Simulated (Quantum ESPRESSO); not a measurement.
**Strain and the band edges of Ba2SO (invented, CuAu-ordered zincblende type)**

Wanted: volume and shear deformation potentials of Ba2SO (invented, CuAu-ordered zincblende type), with elastic constants from the same runs. The cell was relaxed beforehand at this level; its volume lies 14.4 % under that of the starting entry.

Program: Quantum ESPRESSO 7.5. Level of theory: DFT PBE, scalar-relativistic, plane waves, GBRV ultrasoft pseudopotentials. Results are calculated unless marked as measured.

Report form: the programs' logs are mostly left out.

### 1. The structure

The structure is tetragonal, space group P-4m2 (No. 115). The conventional cell has a = 4.584 Å, b = 4.584 Å, c = 6.472 Å, α = 90.00°, β = 90.00°, γ = 90.00°. Nearest to O lie 4 Ba at 2.64 Å. Nearest to S lie 4 Ba at 3.00 Å. Nearest to Ba lie 2 O at 2.64 Å and 2 S at 3.00 Å. Farther neighbours and most contacts between anions are not listed.

### 2. Ground state

The self-consistent density of the unstrained cell, on which its band runs build.

The input, scf.in:

```
&control
   calculation = 'scf'
   prefix = 'x'
   outdir = './tmp'
   pseudo_dir = './pseudo'
   tprnfor = .true.
   tstress = .true.
/
&system
   ibrav = 0
   nat = 4
   ntyp = 3
   ecutwfc = 45.0
   ecutrho = 270.0
   occupations = 'fixed'
   nbnd = 18
/
&electrons
   conv_thr = 1.0d-12
   mixing_beta = 0.7
   electron_maxstep = 100
/
ATOMIC_SPECIES
 O      15.9990  O.upf
 S      32.0600  S.upf
 Ba    137.3270  Ba.upf
CELL_PARAMETERS angstrom
     4.584309580    0.000000000    0.000000000
     0.000000000    4.584309580    0.000000000
     0.000000000    0.000000000    6.472043862
ATOMIC_POSITIONS crystal
 O      0.000000000   0.000000000   0.000000000
 S      0.500000000   0.500000000   0.500000000
 Ba     0.000000000   0.500000000   0.201868694
 Ba     0.500000000   0.000000000   0.798131306
K_POINTS automatic
 6 6 4 0 0 0
```

Started as:

```sh
OMP_NUM_THREADS=1 mpirun -n 4 pw.x -nk 4 -in scf.in > scf.out
```

Run time: 29 s. Hardware: 4 MPI ranks of Arm Neoverse V2, shared host; peak memory 0.21 GiB.

Numbers from this step:

```yaml
free_energy: -2686.2237 eV
energy_per_atom: -671.5559 eV
volume_per_atom: 34.00 Å³
pressure: 0.01367 GPa
gap_on_the_ground_state_mesh: 2.146 eV
```

At this level the gap is 2.15 eV on the k-mesh of the self-consistent run, which can miss the band edges.

### 3. Effective masses

Central differences along 13 directions give the curvature at each extremum. Two step lengths are used, which the caption names.

The input, bands.in:

```
&control
  verbosity = 'high'
   calculation = 'bands'
   prefix = 'x'
   outdir = './tmp'
   pseudo_dir = './pseudo'
/
&system
  nbnd = 26
   ibrav = 0
   nat = 4
   ntyp = 3
   ecutwfc = 45.0
   ecutrho = 270.0
   occupations = 'fixed'
/
&electrons
  diago_full_acc = .true.
  diago_thr_init = 1.0d-9
   conv_thr = 1.0d-12
   mixing_beta = 0.7
   electron_maxstep = 100
/
ATOMIC_SPECIES
 O      15.9990  O.upf
 S      32.0600  S.upf
 Ba    137.3270  Ba.upf
CELL_PARAMETERS angstrom
     4.584309580    0.000000000    0.000000000
     0.000000000    4.584309580    0.000000000
     0.000000000    0.000000000    6.472043862
ATOMIC_POSITIONS crystal
 O      0.000000000   0.000000000   0.000000000
 S      0.500000000   0.500000000   0.500000000
 Ba     0.000000000   0.500000000   0.201868694
 Ba     0.500000000   0.000000000   0.798131306
K_POINTS crystal
 159
   0.000000000  0.000000000  0.000000000 1
   0.005836924  0.000000000  0.000000000 1
   0.000000000  0.005836924  0.000000000 1
   0.000000000  0.000000000  0.008240462 1
   0.004127329  0.004127329  0.000000000 1
   0.004127329 -0.004127329  0.000000000 1
   0.004127329  0.000000000  0.005826887 1
   0.004127329  0.000000000 -0.005826887 1
      [... 151 more points cut here ...]
```

Started as:

```sh
OMP_NUM_THREADS=1 mpirun -n 4 pw.x -nk 4 -in bands.in > bands.out
```

It took 70 s on 4 MPI ranks; peak memory 0.16 GiB; 4.6 min of CPU time.

Numbers from this step:

| Item | Value |
| --- | --- |
| gap | 2.146 eV |
| least direct gap at the extrema | 2.204 eV |

Principal masses from central differences at 0.008 and 0.03 1/Å; none where several bands meet, where no mass tensor could be fitted or where the gap at the point is too small for a parabola; 0.04 and 0.08 1/Å away from Γ, extrapolated to zero step, since the plane-wave count jumps with k. Band extrema:

```csv
band,point,k1,k2,k3,valleys in the zone,degeneracy,E - E_VBM (eV),direct gap there (eV),m1 (m_e),m2 (m_e),m3 (m_e),DOS mass of one valley (m_e),conductivity mass (m_e),non-parabolicity (1/eV)
conduction,Γ,0,0,0,1,1,2.146,2.204,0.378,0.483,0.483,0.445,0.442,-
valence,A,-0.5,-0.5,0.5,1,1,0,3.339,-,-,-,-,-,-
valence,Γ,0,0,0,1,2,-0.0581,2.204,-,-,-,-,-,-
```

The refined gap is 2.146 eV, within a few meV of the value on the ground-state mesh. Spin–orbit coupling is left out, and with these heavy atoms it can move the edges and change the masses.

### 4. Ground state of the strained cell: uniform, +1 %

Uniform scaling of the cell gives the volume potentials and the stiffness against it.

The cell differs from the one that the last finished run ended in (a 4.584 → 4.630 Å, b 4.584 → 4.630 Å, c 6.472 → 6.537 Å).

The input, relax.in:

```
&control
   calculation = 'relax'
   prefix = 'x'
   outdir = './tmp'
   pseudo_dir = './pseudo'
   tprnfor = .true.
   tstress = .true.
   forc_conv_thr = 1.5d-04
   etot_conv_thr = 1.0d-06
   nstep = 40
/
&system
   ibrav = 0
   nat = 4
   ntyp = 3
   ecutwfc = 45.0
   ecutrho = 270.0
   occupations = 'fixed'
   nbnd = 18
/
&electrons
   conv_thr = 1.0d-10
   mixing_beta = 0.7
   electron_maxstep = 100
/
&ions
/
ATOMIC_SPECIES
 O      15.9990  O.upf
 S      32.0600  S.upf
 Ba    137.3270  Ba.upf
CELL_PARAMETERS angstrom
     4.630152676    0.000000000    0.000000000
     0.000000000    4.630152676    0.000000000
     0.000000000    0.000000000    6.536764301
ATOMIC_POSITIONS crystal
 O      0.000000000   0.000000000   0.000000000
 S      0.500000000   0.500000000   0.500000000
 Ba     0.000000000   0.500000000   0.201868694
 Ba     0.500000000   0.000000000   0.798131306
K_POINTS automatic
 4 4 4 0 0 0
```

Started as:

```sh
OMP_NUM_THREADS=1 mpirun -n 4 pw.x -nk 4 -in relax.in > relax.out
```

The job ended after 74 s (4 MPI ranks; peak memory 0.21 GiB).

Relaxation path:

```csv
step,energy less that of the first step (eV),largest force (eV/Å)
1,0.0000,0.0378
2,-0.0001,0.0321
3,-0.0001,0.0258
4,-0.0002,0.0164
5,-0.0002,0.0023
6,-0.0002,0.0000
```

A gap read on the k-mesh alone can miss the band edges.

### 5. Strained cell: uniform, +1 %

The levels at the band extrema in this cell.

The input, bands.in:

```
&control
  verbosity = 'high'
   calculation = 'bands'
   prefix = 'x'
   outdir = './tmp'
   pseudo_dir = './pseudo'
/
&system
  nbnd = 23
   ibrav = 0
   nat = 4
   ntyp = 3
   ecutwfc = 45.0
   ecutrho = 270.0
   occupations = 'fixed'
/
&electrons
  diago_full_acc = .true.
  diago_thr_init = 1.0d-9
   conv_thr = 1.0d-10
   mixing_beta = 0.7
   electron_maxstep = 100
/
ATOMIC_SPECIES
 O      15.9990  O.upf
 S      32.0600  S.upf
 Ba    137.3270  Ba.upf
CELL_PARAMETERS angstrom
     4.630152676    0.000000000    0.000000000
     0.000000000    4.630152676    0.000000000
     0.000000000    0.000000000    6.536764301
ATOMIC_POSITIONS crystal
 O      0.000000000   0.000000000   0.000000000
 S      0.500000000   0.500000000   0.500000000
 Ba     0.000000000   0.500000000   0.202657159
 Ba     0.500000000   0.000000000   0.797342841
K_POINTS crystal
 2
   0.000000000  0.000000000  0.000000000 1
   0.500000000  0.500000000  0.500000000 1
```

Started as:

```sh
OMP_NUM_THREADS=1 mpirun -n 4 pw.x -nk 4 -in bands.in > bands.out
```

The job ended after 2.5 s (4 MPI ranks; peak memory 0.16 GiB; 9.5 s of CPU time).

From the highest filled level of the list; bands 1 to 16 are filled. Levels at the listed points:

```csv
k1,k2,k3,band 14 (eV),band 15 (eV),band 16 (eV),band 17 (eV),band 18 (eV),band 19 (eV)
0,0,0,-0.8841,-0.0796,-0.0796,2.08,3.344,4.212
0.5,0.5,0.5,-0.6626,-0.4253,0,3.26,3.763,3.857
```

### 6. Ground state of the strained cell: uniform, -1 %

The same strain reversed: the difference of the two runs gives the linear term.

The cell differs from the one that the last finished run ended in (a 4.630 → 4.538 Å, b 4.630 → 4.538 Å, c 6.537 → 6.407 Å).

relax.in: that of step 4 with these lines changed.

```diff
@@ -32,5 +32,5 @@
 CELL_PARAMETERS angstrom
-     4.630152676    0.000000000    0.000000000
-     0.000000000    4.630152676    0.000000000
-     0.000000000    0.000000000    6.536764301
+     4.538466484    0.000000000    0.000000000
+     0.000000000    4.538466484    0.000000000
+     0.000000000    0.000000000    6.407323423
 ATOMIC_POSITIONS crystal
```

Started as:

```sh
OMP_NUM_THREADS=1 mpirun -n 4 pw.x -nk 4 -in relax.in > relax.out
```

It took 66 s on 4 MPI ranks; peak memory 0.21 GiB.

Hardly anything moved in the relaxation; the energy changed by under 0.2 meV an atom.

### 7. Strained cell: uniform, -1 %

bands.in: that of step 5 with these lines changed.

```diff
@@ -28,5 +28,5 @@
 CELL_PARAMETERS angstrom
-     4.630152676    0.000000000    0.000000000
-     0.000000000    4.630152676    0.000000000
-     0.000000000    0.000000000    6.536764301
+     4.538466484    0.000000000    0.000000000
+     0.000000000    4.538466484    0.000000000
+     0.000000000    0.000000000    6.407323423
 ATOMIC_POSITIONS crystal
@@ -34,4 +34,4 @@
  S      0.500000000   0.500000000   0.500000000
- Ba     0.000000000   0.500000000   0.202657159
- Ba     0.500000000   0.000000000   0.797342841
+ Ba     0.000000000   0.500000000   0.201253994
+ Ba     0.500000000   0.000000000   0.798746006
 K_POINTS crystal
```

Started as:

```sh
OMP_NUM_THREADS=1 mpirun -n 4 pw.x -nk 4 -in bands.in > bands.out
```

The job ended after 2.4 s (4 MPI ranks; peak memory 0.15 GiB; 9.1 s of CPU time).

From the highest filled level of the list; bands 1 to 16 are filled. Levels at the listed points:

```csv
k1,k2,k3,band 14 (eV),band 15 (eV),band 16 (eV),band 17 (eV),band 18 (eV),band 19 (eV)
0,0,0,-0.9684,-0.0357,-0.0357,2.216,3.411,4.319
0.5,0.5,0.5,-0.6673,-0.4026,0,3.421,3.829,3.924
```

### 8. Ground state of the strained cell: along x, +1 %

A stretch along x gives the potentials and stresses for that axis.

The cell differs from the one that the last finished run ended in (a 4.538 → 4.630 Å, b 4.538 → 4.584 Å, c 6.407 → 6.472 Å).

relax.in: that of step 6 with these lines changed.

```diff
@@ -32,5 +32,5 @@
 CELL_PARAMETERS angstrom
-     4.538466484    0.000000000    0.000000000
-     0.000000000    4.538466484    0.000000000
-     0.000000000    0.000000000    6.407323423
+     4.630152676    0.000000000    0.000000000
+     0.000000000    4.584309580    0.000000000
+     0.000000000    0.000000000    6.472043862
 ATOMIC_POSITIONS crystal
```

Started as:

```sh
OMP_NUM_THREADS=1 mpirun -n 4 pw.x -nk 4 -in relax.in > relax.out
```

Wall time 93 s (4 MPI ranks); peak memory 0.22 GiB.

Step by step:

```csv
step,energy less that of the first step (eV),largest force (eV/Å)
1,0.0000,0.0452
2,-0.0001,0.0383
3,-0.0002,0.0306
4,-0.0003,0.0192
5,-0.0004,0.0042
6,-0.0004,0.0021
```

Final coordinates:

```xyz
4
Lattice="4.6302 0.0000 0.0000 0.0000 4.5843 0.0000 0.0000 0.0000 6.4720" Properties=species:S:1:pos:R:3 pbc="T T T"
O     0.0000    0.0000   -0.0036
S     2.3151    2.2922    3.2298
Ba    0.0000    2.2922    1.3114
Ba    2.3151    0.0000    5.1706
```

From the first step to the last the energy fell by 0.000 eV, and the largest move was 0.006 Å (S2).

### 9. Strained cell: along x, +1 %

The input, bands.in:

```
&control
  verbosity = 'high'
   calculation = 'bands'
   prefix = 'x'
   outdir = './tmp'
   pseudo_dir = './pseudo'
/
&system
  nbnd = 23
   ibrav = 0
   nat = 4
   ntyp = 3
   ecutwfc = 45.0
   ecutrho = 270.0
   occupations = 'fixed'
/
&electrons
  diago_full_acc = .true.
  diago_thr_init = 1.0d-9
   conv_thr = 1.0d-10
   mixing_beta = 0.7
   electron_maxstep = 100
/
ATOMIC_SPECIES
 O      15.9990  O.upf
 S      32.0600  S.upf
 Ba    137.3270  Ba.upf
CELL_PARAMETERS angstrom
     4.630152676    0.000000000    0.000000000
     0.000000000    4.584309580    0.000000000
     0.000000000    0.000000000    6.472043862
ATOMIC_POSITIONS crystal
 O      0.000000000   0.000000000  -0.000562943
 S      0.500000000   0.500000000   0.499031758
 Ba     0.000000000   0.500000000   0.202620415
 Ba     0.500000000   0.000000000   0.798910770
K_POINTS crystal
 2
   0.000000000  0.000000000  0.000000000 1
   0.500000000  0.500000000  0.500000000 1
```

Started as:

```sh
OMP_NUM_THREADS=1 mpirun -n 4 pw.x -nk 4 -in bands.in > bands.out
```

Wall time 2.4 s (4 MPI ranks); peak memory 0.16 GiB; 9.4 s of CPU time.

From the highest filled level of the list; bands 1 to 16 are filled. Levels at the listed points:

```csv
k1,k2,k3,band 14 (eV),band 15 (eV),band 16 (eV),band 17 (eV),band 18 (eV),band 19 (eV)
0,0,0,-0.9033,-0.0756,-0.0691,2.123,3.361,4.251
0.5,0.5,0.5,-0.6626,-0.4194,0,3.303,3.779,3.873
```

### 10. Ground state of the strained cell: along x, -1 %

The opposite sign, so that central differences cancel the even orders.

The cell differs from the one that the last finished run ended in (a 4.630 → 4.538 Å).

relax.in: that of step 8 with these lines changed.

```diff
@@ -32,3 +32,3 @@
 CELL_PARAMETERS angstrom
-     4.630152676    0.000000000    0.000000000
+     4.538466484    0.000000000    0.000000000
      0.000000000    4.584309580    0.000000000
```

Started as:

```sh
OMP_NUM_THREADS=1 mpirun -n 4 pw.x -nk 4 -in relax.in > relax.out
```

Run time: 89 s. Hardware: 4 MPI ranks; peak memory 0.21 GiB.

Relaxation path:

```csv
step,energy less that of the first step (eV),largest force (eV/Å)
1,0.0000,0.0494
2,-0.0001,0.0412
3,-0.0002,0.0325
4,-0.0004,0.0199
5,-0.0004,0.0031
6,-0.0004,0.0022
```

Final coordinates:

```cif
data_structure
_symmetry_space_group_name_H-M 'P 1'
_symmetry_Int_Tables_number 1
_cell_length_a 4.5385
_cell_length_b 4.5843
_cell_length_c 6.4720
_cell_angle_alpha 90.000
_cell_angle_beta 90.000
_cell_angle_gamma 90.000
_cell_volume 134.66
loop_
_atom_site_label
_atom_site_type_symbol
_atom_site_fract_x
_atom_site_fract_y
_atom_site_fract_z
_atom_site_occupancy
O1 O 0.00000 0.00000 0.00065 1
S2 S 0.50000 0.50000 0.50098 1
Ba3 Ba 0.00000 0.50000 0.20123 1
Ba4 Ba 0.50000 0.00000 0.79714 1
```

From the first step to the last the energy fell by 0.000 eV, and the largest move was 0.006 Å (Ba4 and 1 other atom alike).

### 11. Strained cell: along x, -1 %

bands.in: that of step 9 with these lines changed.

```diff
@@ -28,3 +28,3 @@
 CELL_PARAMETERS angstrom
-     4.630152676    0.000000000    0.000000000
+     4.538466484    0.000000000    0.000000000
      0.000000000    4.584309580    0.000000000
@@ -32,6 +32,6 @@
 ATOMIC_POSITIONS crystal
- O      0.000000000   0.000000000  -0.000562943
- S      0.500000000   0.500000000   0.499031758
- Ba     0.000000000   0.500000000   0.202620415
- Ba     0.500000000   0.000000000   0.798910770
+ O      0.000000000   0.000000000   0.000650064
+ S      0.500000000   0.500000000   0.500981076
+ Ba     0.000000000   0.500000000   0.201230079
+ Ba     0.500000000   0.000000000   0.797138782
 K_POINTS crystal
```

Started as:

```sh
OMP_NUM_THREADS=1 mpirun -n 4 pw.x -nk 4 -in bands.in > bands.out
```

Wall time 2.4 s (4 MPI ranks); peak memory 0.15 GiB; 9.3 s of CPU time.

From the highest filled level of the list; bands 1 to 16 are filled. Levels at the listed points:

```csv
k1,k2,k3,band 14 (eV),band 15 (eV),band 16 (eV),band 17 (eV),band 18 (eV),band 19 (eV)
0,0,0,-0.9247,-0.0468,-0.0398,2.171,3.395,4.281
0.5,0.5,0.5,-0.648,-0.4079,0,3.376,3.816,3.901
```

### 12. Ground state of the strained cell: along z, +1 %

A stretch along z gives the potentials and stresses for that axis.

The cell differs from the one that the last finished run ended in (a 4.538 → 4.584 Å, c 6.472 → 6.537 Å).

relax.in: that of step 10 with these lines changed.

```diff
@@ -32,5 +32,5 @@
 CELL_PARAMETERS angstrom
-     4.538466484    0.000000000    0.000000000
+     4.584309580    0.000000000    0.000000000
      0.000000000    4.584309580    0.000000000
-     0.000000000    0.000000000    6.472043862
+     0.000000000    0.000000000    6.536764301
 ATOMIC_POSITIONS crystal
```

Started as:

```sh
OMP_NUM_THREADS=1 mpirun -n 4 pw.x -nk 4 -in relax.in > relax.out
```

It took 71 s on 4 MPI ranks; peak memory 0.21 GiB.

(Continued in part 2 of 2.)

[Launcher and loader lines and one remark on files are left out of these logs.]

[Logs are printed without paths, hosts, clocks, repeated set-up lines and the standing remarks that a program may print on its own settings, such as how far it seeks lower states.]

[Hosts, paths, dates, database ids (printed as entryN), source tags and the programs' standing remarks are cut or masked in the printed files.]
